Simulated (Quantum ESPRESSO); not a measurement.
# F K-edge XANES of CdF2 (Fm-3m), part 2 of 3

Aim: the near-edge shape at the F K edge of CdF2 (Fm-3m), and what the core hole does to it.

Quantum ESPRESSO 7.5; X-ray absorption near-edge structure, plane-wave PAW PBE, one-electron final states by a Lanczos continued fraction.

So far. Step 2 (The field without a hole): The mesh shows a gap of 3.10 eV, so the hole is first treated in a charged cell, without the excited electron. Step 3 (Spectrum without a core hole, F atom 2): Main maxima below 24 eV (height): 4.5 eV (1.88), 7.1 eV (1.60), 11.1 eV (2.25), 15.7 eV (0.77) and 20.0 eV (1.92). A K edge sees empty p states on the absorber.

## (6) The atom with a core hole

Level of this step: all-electron atom with a core hole and its PAW potential, PBE, scalar-relativistic (Quantum ESPRESSO).

The frozen core must hold the hole, so the absorber gets a data set of its own.

Contents of F.pbe-n-kjpaw-1sch.ld1.in:

```
&input
   title='F', zed=9., rel=1, iswitch=3, dft='PBE',
   config='1s1 2s2 2p6'
/
&inputp
   file_pseudopw='F.pbe-n-kjpaw-1sch.UPF', author='',
   lpaw=.true.,
   pseudotype=3,
   lloc=-1,
   rcloc=0.9,
   which_augfun='PSQ',
   rmatch_augfun_nc=.true.,
   nlcc=.true.,
   new_core_ps=.true.,
   rcore=0.7,
   tm=.true.,
   zval=8,
   lgipaw_reconstruction=.true., use_paw_as_gipaw=.true.
/
4
2S  1  0  2.00  0.00  1.00  1.30  0.0
2S  1  0  0.00  0.40  1.00  1.30  0.0
2P  2  1  6.00  0.00  0.90  1.40  0.0
2P  2  1  0.00  0.15  0.90  1.40  0.0
```

The run is started by

```bash
ld1.x < F.pbe-n-kjpaw-1sch.ld1.in > F.pbe-n-kjpaw-1sch.ld1.out
```

The program printed:

```text
     [... banner and references ...]
PAW data will be used for GIPAW calculation
     --------------------------- All-electron run ----------------------------

     F
     scalar relativistic calculation

     atomic number is  9.00
     dft =PBE   lsd =0 sic =0 latt =0  beta=0.20 tr2=1.0E-14
     Exchange-correlation= PBE
                           (   1   4   3   4   0   0   0)
     mesh =1105 r(mesh) =  99.76081 a.u. xmin = -7.00 dx = 0.01250
     1 Ry =  13.60569312 eV, c = 137.03599908

     n l     nl                  e(Ry)          e(Ha)          e(eV)
     1 0     1S 1( 1.00)       -53.7176       -26.8588      -730.8650
     2 0     2S 1( 2.00)        -2.3873        -1.1937       -32.4815
     2 1     2P 1( 6.00)        -1.0158        -0.5079       -13.8204

     final scf error:  8.4E-16 reached in  26 iterations

     Etot =    -149.136729 Ry,     -74.568364 Ha,   -2029.108564 eV

     Ekin =     148.815989 Ry,      74.407994 Ha,    2024.744676 eV
     Encl =    -370.415504 Ry,    -185.207752 Ha,   -5039.759674 eV
     Eh   =      89.485097 Ry,      44.742548 Ha,    1217.506763 eV
     Exc  =     -17.022310 Ry,      -8.511155 Ha,    -231.600329 eV

     normalization and overlap integrals

     s(1S/1S) =  1.000000  <r> =   0.1706  <r2> =    0.0392  r(max) =   0.1111
     s(1S/2S) = -0.000309
     s(2S/2S) =  1.000000  <r> =   0.9474  <r2> =    1.0970  r(max) =   0.7155
     s(2P/2P) =  1.000000  <r> =   0.9769  <r2> =    1.2797  r(max) =   0.6236

     ------------------------ End of All-electron run ------------------------

     --------------------- Generating PAW atomic setup --------------------

      Generating local potential from pseudized AE potential:
      Matching radius rcloc =   0.9000

[...]
(   1   4   3   4   0   0   0)
     mesh =1105 r(mesh) =  99.76081 a.u. xmin = -7.00 dx = 0.01250
     1 Ry =  13.60569312 eV, c = 137.03599908

     n l     nl                  e(Ry)          e(Ha)          e(eV)
[...]
final scf error:  8.4E-16 reached in  26 iterations

     Etot =    -149.136729 Ry,     -74.568364 Ha,   -2029.108564 eV

     Ekin =     148.815989 Ry,      74.407994 Ha,    2024.744676 eV
     Encl =    -370.415504 Ry,    -185.207752 Ha,   -5039.759674 eV
     Eh   =      89.485097 Ry,      44.742548 Ha,    1217.506763 eV
     Exc  =     -17.022310 Ry,      -8.511155 Ha,    -231.600329 eV

     normalization and overlap integrals

     s(1S/1S) =  1.000000  <r> =   0.1706  <r2> =    0.0392  r(max) =   0.1111
     s(1S/2S) = -0.000309
     s(2S/2S) =  1.000000  <r> =   0.9474  <r2> =    1.0970  r(max) =   0.7155
     s(2P/2P) =  1.000000  <r> =   0.9769  <r2> =    1.2797  r(max) =   0.6236

     ------------------------ End of All-electron run ------------------------

     ---------------------- Testing the pseudopotential ----------------------

     F
     scalar relativistic calculation

     atomic number is  9.00   valence charge is  8.00
     dft = SLA  PW   PBX  PBC   lsd =0 sic =0 latt =0  beta=0.20 tr2=1.0E-14
     mesh =1105 r(mesh) =  99.76081 xmin = -7.00 dx = 0.01250

     n l     nl             e AE (Ry)        e PS (Ry)    De AE-PS (Ry)
     1 0     2S   1( 2.00)       -2.38734       -2.38734        0.00000
     2 1     2P   1( 6.00)       -1.01578       -1.01578        0.00000

     eps = 4.2E-17  iter =  4

     Etot =    -149.136729 Ry,     -74.568364 Ha,   -2029.108564 eV
     Etotps =   -73.600392 Ry,     -36.800196 Ha,   -1001.384345 eV

     Ekin =      70.206890 Ry,      35.103445 Ha,     955.213402 eV
     Encl =    -188.305643 Ry,     -94.152822 Ha,   -2562.028796 eV
     Ehrt =      61.520669 Ry,      30.760334 Ha,     837.031343 eV
     Ecxc =     -17.022308 Ry,      -8.511154 Ha,    -231.600293 eV
     (Ecc =      -0.030274 Ry,      -0.015137 Ha,      -0.411898 eV)

     ---------------------- End of pseudopotential test ----------------------
```

Elapsed: 1.1 s, on 1 MPI rank of AMD EPYC 7R43, shared host; peak memory 0.12 GiB.

Removing the core electron and adding it to the valence shell costs the free atom 685.1 eV.

## (7) Supercell with FCH, F atom 2

The holes are 6.6 Å apart. The excited electron is left out and a uniform background balances the charge.

Contents of scf.in:

```
&control
   calculation='scf', prefix='x', pseudo_dir='../pp', outdir='tmp', tprnfor=.true.
/
&system
   ibrav=0, nat=18, ntyp=3, nbnd=82
   ecutwfc=57, ecutrho=560
   occupations='fixed'
   tot_charge=1
/
&electrons
   conv_thr=1.8e-07, electron_maxstep=120
   mixing_beta=0.5
/
ATOMIC_SPECIES
Cd 1.0 Cd.pbe-n-kjpaw.UPF
F0 1.0 F.pbe-n-kjpaw-1sch.UPF
F 1.0 F.pbe-n-kjpaw.UPF
CELL_PARAMETERS angstrom
  -2.69400000 -2.69400000 -5.38800000
  -2.69400000 -2.69400000 5.38800000
  -2.69400000 5.38800000 2.69400000
ATOMIC_POSITIONS crystal
Cd   0.00000000 0.00000000 0.00000000
Cd   0.66666667 0.00000000 0.33333333
Cd   0.50000000 0.50000000 0.00000000
Cd   0.33333333 0.00000000 0.66666667
Cd   0.16666667 0.50000000 0.33333333
Cd   0.83333333 0.50000000 0.66666667
F0   0.87500000 0.62500000 0.00000000
F    0.54166667 0.62500000 0.33333333
F    0.37500000 0.12500000 0.00000000
F    0.20833333 0.62500000 0.66666667
F    0.04166667 0.12500000 0.33333333
F    0.70833333 0.12500000 0.66666667
F    0.62500000 0.87500000 0.00000000
F    0.29166667 0.87500000 0.33333333
F    0.12500000 0.37500000 0.00000000
F    0.95833333 0.87500000 0.66666667
F    0.79166667 0.37500000 0.33333333
F    0.45833333 0.37500000 0.66666667
K_POINTS automatic
4 3 4 0 0 0
```

The run is started by

```bash
OMP_NUM_THREADS=1 mpirun --oversubscribe --bind-to none -np 4 pw.x -nk 4 -in scf.in > scf.out
```

The program printed:

```text
     [... banner and references ...]
[banner, memory and clock lines left out]
using ibrav=0 with symmetry is DISCOURAGED, use correct ibrav instead

     G-vector sticks info

     bravais-lattice index     =            0
     lattice parameter (alat)  =      12.4702  a.u.
     unit-cell volume          =    1583.3270 (a.u.)^3
     number of atoms/cell      =           18
     number of atomic types    =            3
     number of electrons       =       156.00
     number of Kohn-Sham states=           82
     kinetic-energy cutoff     =      57.0000  Ry
     charge density cutoff     =     560.0000  Ry
     scf convergence threshold =      1.8E-07
     mixing beta               =       0.5000
     number of iterations used =            8  plain     mixing
     Exchange-correlation= SLA  PW   PBX  PBC
                           (   1   4   3   4   0   0   0)

     celldm(1)=  12.470162  celldm(2)=   0.000000  celldm(3)=   0.000000
     celldm(4)=   0.000000  celldm(5)=   0.000000  celldm(6)=   0.000000

     crystal axes: (cart. coord. in units of alat)
               a(1) = (  -0.408248  -0.408248  -0.816497 )
               a(2) = (  -0.408248  -0.408248   0.816497 )
               a(3) = (  -0.408248   0.816497   0.408248 )

     reciprocal axes: (cart. coord. in units 2 pi/alat)
               b(1) = ( -1.020621 -0.204124 -0.612372 )
               b(2) = ( -0.612372 -0.612372  0.612372 )
               b(3) = ( -0.816497  0.816497  0.000000 )

     PseudoPot. #1 for Cd:     Pseudo is Projector augmented-wave + core cor, Zval = 12.0

     ../pp/F.pbe-n-kjpaw-1sch.UPF
     Pseudo is Projector augmented-wave + core cor, Zval =  8.0
     Shape of augmentation charge: PSQ
[...]
total energy              =   -3018.82618987 Ry
     estimated scf accuracy    <       0.00000045 Ry

     iteration # 11     ecut=    57.00 Ry     beta= 0.50
     Davidson diagonalization with overlap
     ethr =  2.85E-10,  avg # of iterations =  4.5

     End of self-consistent calculation

          k =-0.0000 0.0000 0.0000 ( 11449 PWs)   bands (ev):

   -24.0736 -15.7878 -15.4172 -15.3855 -15.3830 -15.3502 -15.3447 -15.1521
   -15.1239 -15.0515 -15.0513 -14.7430  -5.6061  -5.6038  -5.5949  -0.6366
    -0.6353  -0.6158  -0.3873  -0.3802  -0.2946  -0.2289  -0.2053  -0.1538
[...]
3.9055   4.0605   4.1302   4.1434   4.4477   4.4581   4.5325   4.6017
     4.6110   4.6297   4.6597   4.7288   4.8085   4.8147   7.7743  11.6922
    12.0475  12.0811

     [... bands of 16 further k-points ...]

     highest occupied, lowest unoccupied level (ev):     4.9353    7.7743

!    total energy              =   -3018.82618993 Ry
     total all-electron energy =    -69484.199081 Ry
     estimated scf accuracy    <       0.00000007 Ry

     The total energy is the sum of the following terms:
     one-electron contribution =    -357.55826839 Ry
     hartree contribution      =     321.04120316 Ry
     xc contribution           =    -254.84610327 Ry
     ewald contribution        =    -885.48650716 Ry
     one-center paw contrib.   =   -1841.97651427 Ry

     convergence has been achieved in  11 iterations

     Forces acting on atoms (cartesian axes, Ry/au):

     atom    1 type  1   force =    -0.04550660   -0.04550660    0.04458327
     atom    2 type  1   force =    -0.00135738   -0.00046731    0.00135337
     atom    3 type  1   force =     0.04561279    0.04561279    0.04361859
[...]
atom   17 type  3   force =    -0.00155583   -0.02975321    0.00154961
     atom   18 type  3   force =    -0.02975321   -0.00155583    0.00154961

     Total force =     0.173384     Total SCF correction =     0.000166

     XML data file, charge density, pseudopotentials, collected wavefunctions
```

The job ended after 1.8 min (4 MPI ranks; peak memory 0.59 GiB; 7.2 min of CPU time).

Energy with the hole: -945380.690 eV, cores included.

## (8) Spectrum with FCH, F atom 2

The Lanczos recursion gives the spectrum without computing empty bands; each polarisation needs a run of its own on the full k mesh. xe0 is set between filled and empty states, and states below it are cut. The file of filecore holds the core orbital, taken from the hole-free data set.

Contents of xspectra.in:

```
&input_xspectra
   calculation='xanes_dipole', edge='K'
   prefix='x', outdir='tmp', xiabs=2, xe0=6.3548
   xonly_plot=.false., x_save_file='xanes.sav'
   xniter=3000, xcheck_conv=20, xerror=0.005
   xcoordcrys=.false., xepsilon(1)=1, xepsilon(2)=0, xepsilon(3)=0
/
&plot
   xnepoint=413, xemin=-10, xemax=45, terminator=.true., cut_occ_states=.true.
   xgamma=0.4
/
&pseudos
   filecore='../F.wfc'
/
&cut_occ
   cut_desmooth=0.1, cut_stepl=0.05, cut_stepu=0.05, cut_ierror=1e-5
/
4 4 4 0 0 0
```

xspectra_1.in, as its differences from xspectra.in of step 8:

```diff
@@ -5,3 +5,3 @@
    xniter=3000, xcheck_conv=20, xerror=0.005
-   xcoordcrys=.false., xepsilon(1)=1, xepsilon(2)=0, xepsilon(3)=0
+   xcoordcrys=.false., xepsilon(1)=0, xepsilon(2)=0, xepsilon(3)=1
 /
```

The run is started by

```bash
OMP_NUM_THREADS=1 mpirun --oversubscribe --bind-to none -np 4 xspectra.x -nk 4 -in xspectra.in > xspectra.out
```

The program printed:

```text
     [... banner and references ...]
Reading input_file

     calculation: xanes_dipole

     xepsilon  [cartesian coordinates]:   1.000000   0.000000   0.000000

     xonly_plot: FALSE
        => complete calculation: Lanczos + spectrum plot

     filecore (core-wavefunction file): ../F.wfc

     main plot parameters:
        cut_occ_states: TRUE
        gamma_mode:  constant
        -> using xgamma [eV]:  0.40
        xemin [eV]: -10.00
        xemax [eV]:  45.00
        xnepoint:  413
        xe0 [eV]:   6.354800 (energy zero read in input file)

     WARNING: variable ef_r is obsolete

                      Reading SCF save directory: x.save

     tmp/x.save/

     Exchange-correlation= PBE
                           (   1   4   3   4   0   0   0)

     G-vector sticks info

                           Getting the Fermi energy

     From SCF save directory:
        ehomo [eV]:    4.9353 (highest occupied level)
        elumo [eV]:    7.7743 (lowest occupied level)
        ef    [eV]:    4.9353

     -> ef (in eV) will be written in x_save_file

                           Energy zero of the spectrum

     -> ef will NOT be used as energy zero of the spectrum
       (because xe0 read in input file)

     G-vector sticks info

     bravais-lattice index     =            0
     lattice parameter (alat)  =      12.4702  a.u.
     unit-cell volume          =    1583.3270 (a.u.)^3
     number of atoms/cell      =           18
     number of atomic types    =            3
     number of electrons       =       156.00
     number of Kohn-Sham states=           82
     kinetic-energy cutoff     =      57.0000  Ry
     charge density cutoff     =     560.0000  Ry
     Exchange-correlation= PBE
                           (   1   4   3   4   0   0   0)

     celldm(1)=  12.470162  celldm(2)=   0.000000  celldm(3)=   0.000000
     celldm(4)=   0.000000  celldm(5)=   0.000000  celldm(6)=   0.000000

     crystal axes: (cart. coord. in units of alat)
               a(1) = (  -0.408248  -0.408248  -0.816497 )
               a(2) = (  -0.408248  -0.408248   0.816497 )
               a(3) = (  -0.408248   0.816497   0.408248 )

     reciprocal axes: (cart. coord. in units 2 pi/alat)
               b(1) = ( -1.020621 -0.204124 -0.612372 )
               b(2) = ( -0.612372 -0.612372  0.612372 )
               b(3) = ( -0.816497  0.816497  0.000000 )

     PseudoPot. #1 for Cd:     Pseudo is Projector augmented-wave + core cor, Zval = 12.0

     ../pp/F.pbe-n-kjpaw-1sch.UPF
     Pseudo is Projector augmented-wave + core cor, Zval =  8.0
     Shape of augmentation charge: PSQ
     Using radial grid of 1105 points,  4 beta functions with:
                l(1) =   0
                l(2) =   0
                l(3) =   1
                l(4) =   1
     Q(r) pseudized with 0 coefficients

     ../pp/F.pbe-n-kjpaw.UPF
     Pseudo is Projector augmented-wave + core cor, Zval =  7.0
     Shape of augmentation charge: PSQ
     Using radial grid of 1105 points,  4 beta functions with:
                l(1) =   0
                l(2) =   0
                l(3) =   1
                l(4) =   1
     Q(r) pseudized with 0 coefficients

     atomic species   valence    mass     pseudopotential
     Cd               12.00     1.00000     Cd( 1.00)
     F0                8.00     1.00000     F ( 1.00)
     F                 7.00     1.00000     F ( 1.00)

      2 Sym. Ops. (no inversion) found

   Cartesian axes

     site n.     atom                  positions (alat units)
         1        Cd     tau(   1) = (  -0.0000000   0.0000000   0.0000000  )
         2        Cd     tau(   2) = (  -0.4082483  -0.0000000  -0.4082483  )
         3        Cd     tau(   3) = (  -0.4082483  -0.4082483   0.0000000  )
         4        Cd     tau(   4) = (  -0.4082483   0.4082483   0.0000000  )
         5        Cd     tau(   5) = (  -0.4082483  -0.0000000   0.4082483  )
         6        Cd     tau(   6) = (  -0.8164966   0.0000000   0.0000000  )
         7        F0     tau(   7) = (  -0.6123724  -0.6123724  -0.2041241  )
[...]
k(    3) = (  -0.4082483   0.4082483   0.0000000), wk =   0.0312500
        k(    4) = (  -0.6123724   0.6123724   0.0000000), wk =   0.0312500
        k(    5) = (  -0.1530931  -0.1530931   0.1530931), wk =   0.0312500
[...]
k(   62) = (  -1.4288690  -0.4082483   0.0000000), wk =   0.0312500
        k(   63) = (  -1.6329932  -0.2041241   0.0000000), wk =   0.0312500
        k(   64) = (  -1.8371173   0.0000000   0.0000000), wk =   0.0312500

     Dense  grid:   354011 G-vectors     FFT dimensions: (  96,  96,  96)

     Smooth grid:    91949 G-vectors     FFT dimensions: (  60,  60,  60)

     The potential is recalculated from file :
     tmp/x.save/charge-density

     Starting wfcs are  102 atomic wfcs
     Checking if some PAW data can be deallocated...

               Reading core wavefunction file for the absorbing atom

     ../F.wfc successfully read

                              Attributing the PAW radii
                     for the absorbing atom [units: Bohr radius]

        PAW proj 1: r_paw(l= 0)= 1.95  (1.5*r_cut)
        PAW proj 2: r_paw(l= 0)= 1.95  (1.5*r_cut)
        PAW proj 3: r_paw(l= 1)= 2.10  (1.5*r_cut)
        PAW proj 4: r_paw(l= 1)= 2.10  (1.5*r_cut)

        NB: The calculation will not necessary use all these r_paw values.
            - For a edge in the electric-dipole approximation,
              only the r_paw(l=1) values are used.
            - For a K edge in the electric-quadrupole approximation,
              only the r_paw(l=2) values are used.

            - For a L2 or L3 edge in the electric-quadrupole approximation,

              all projectors (s, p and d) are used.

                          Starting XANES calculation
                     in the electric dipole approximation

     Method of calculation based on the Lanczos recursion algorithm
        - STEP 1: Construction of a kpoint-dependent Lanczos basis,
          in which the Hamiltonian is tridiagonal (each 'iter'
          corresponds to the calculation of one more Lanczos vector)
        - STEP 2: Calculation of the cross-section as a continued fraction
          averaged over the k-points.

     ... Begin STEP 1 ...

        Radial transition matrix element(s) used in the calculation of the
        initial vector of the Lanczos basis (|tilde{phi}_abs> normalized)
        | For PAW proj. (l=1) #1: radial matrix element =   0.145259052
        | For PAW proj. (l=1) #2: radial matrix element =   0.191705787

NB: the    16 k-point are not all listed below because npool=  4
        |-------------------------------------------------------------
        ! k-point #     1:  (-0.0000,  0.0000,  0.0000),  0.0312,   1
        |-------------------------------------------------------------
 okvan= T
        |   Norm of the initial Lanczos vector: 0.81867150E-01
        |   Estimated error at iter     20:   1.00273173
        |   Estimated error at iter     40:   0.23789575
        |   Estimated error at iter     60:   0.15150215
        |   Estimated error at iter     80:   0.06613449
        |   Estimated error at iter    100:   0.05821758
[...]
!   => CONVERGED at iter    420 with error=  0.00365171
        |-------------------------------------------------------------
        ! k-point #     2:  (-0.2041,  0.2041,  0.0000),  0.0312,   1
        |-------------------------------------------------------------
 okvan= T
        |   Norm of the initial Lanczos vector: 0.81887748E-01
[...]
!   => CONVERGED at iter    420 with error=  0.00481764
        |-------------------------------------------------------------
     [... 13 further k-points ...]
        ! k-point #    16:  (-1.0717,  0.1531,  0.4593),  0.0312,   1
        |-------------------------------------------------------------
 okvan= T
        |   Norm of the initial Lanczos vector: 0.81882525E-01
[...]
|   Estimated error at iter    460:   0.00771696
        |   Estimated error at iter    480:   0.00941501
        |   Estimated error at iter    500:   0.00504513
        !   => CONVERGED at iter    520 with error=  0.00358353

     Results of STEP 1 successfully written in x_save_file
     x_save_file name:
     ->  xanes.sav
     x_save_file version:  2

     ... End STEP 1 ...

     ... Begin STEP 2 ...

     The spectrum is calculated using the following parameters:
        xe0 [eV]:    6.3548
        the occupied states are elimintate from the spectrum
        xemin [eV]: -10.00
        xemax [eV]:  45.00
        xnepoint:  413
        constant broadening parameter [eV]:    0.400
        Core level energy [eV]:  -696.7
         (from electron binding energy of neutral atoms in X-ray data booklet)

     Cross-section successfully written in xanes.dat

     ... End STEP 2 ...

                                END JOB XSpectra
```

It took 3.4 min on 4 MPI ranks; peak memory 0.43 GiB.

The F K spectrum, F atom 2, full core hole (charged cell) (energy from the lowest empty level; intensity scaled to a mean of 1 over the first 20 eV; the points at xe0, where the cut of filled states can leave a spike, are interpolated):

```
E (eV)  intensity
 -2.00       0.03
 -1.25       0.04
 -0.50       0.06
  0.25       0.09
  1.00       0.15
  1.75       0.31
  2.50       0.61
  3.25       1.33
  4.00       1.86
  4.75       1.03
  5.50       0.51
  6.25       0.83
  7.00       1.56
  7.75       1.02
  8.50       1.01
  9.25       1.52
 10.00       2.05
 10.75       1.39
 11.50       0.88
 12.25       0.51
 13.00       0.44
 13.75       0.38
 14.50       0.47
 15.25       0.85
 16.00       0.97
 16.75       0.89
 17.50       1.10
 18.25       1.86
 19.00       1.97
 19.75       1.35
 20.50       1.12
 21.25       0.80
 22.00       0.58
 22.75       0.50
 23.50       0.42
 24.25       0.38
 25.00       0.38
 25.75       0.41
 26.50       0.54
 27.25       0.70
 28.00       0.82
 28.75       0.96
 29.50       0.92
 30.25       0.69
 31.00       0.72
 31.75       0.91
```

Main maxima below 24 eV (height): 3.9 eV (1.87), 7.0 eV (1.56), 10.1 eV (2.05), 15.7 eV (1.02) and 18.8 eV (2.02). 

The hole costs E(hole) − E(ground) = 684.40 eV, and the lowest empty level of the hole cell lies at 7.77 eV, which puts the zero at 692.18 eV. One term is added: -9.97 eV, since the hole is spin-paired here and a spin-polarised one costs that much less in the free atom (computed apart). The photon energy is then 682.21 eV. The functional and the charged cell's background leave an error of a few eV in such absolute values.

[end of part 2 of 3]

[Banner, clock and machine lines of the logs are left out without a mark of their own.]

[Logs are printed without paths, hosts, clocks, repeated set-up lines and the standing remarks that a program may print on its own settings, such as how far it seeks lower states.]

[Hosts, paths, dates, database ids (printed as entryN), source tags and the programs' standing remarks are cut or masked in the printed files.]

[Lists of maxima count a maximum above −3 eV only where it reaches 4 % of the highest in the window and stands out from its surroundings by 2 % of it (1.5 % where it reaches 55 %); shoulders and weaker maxima are passed over, and of the rest the first, up to two pre-edge ones and the few strongest are named.]
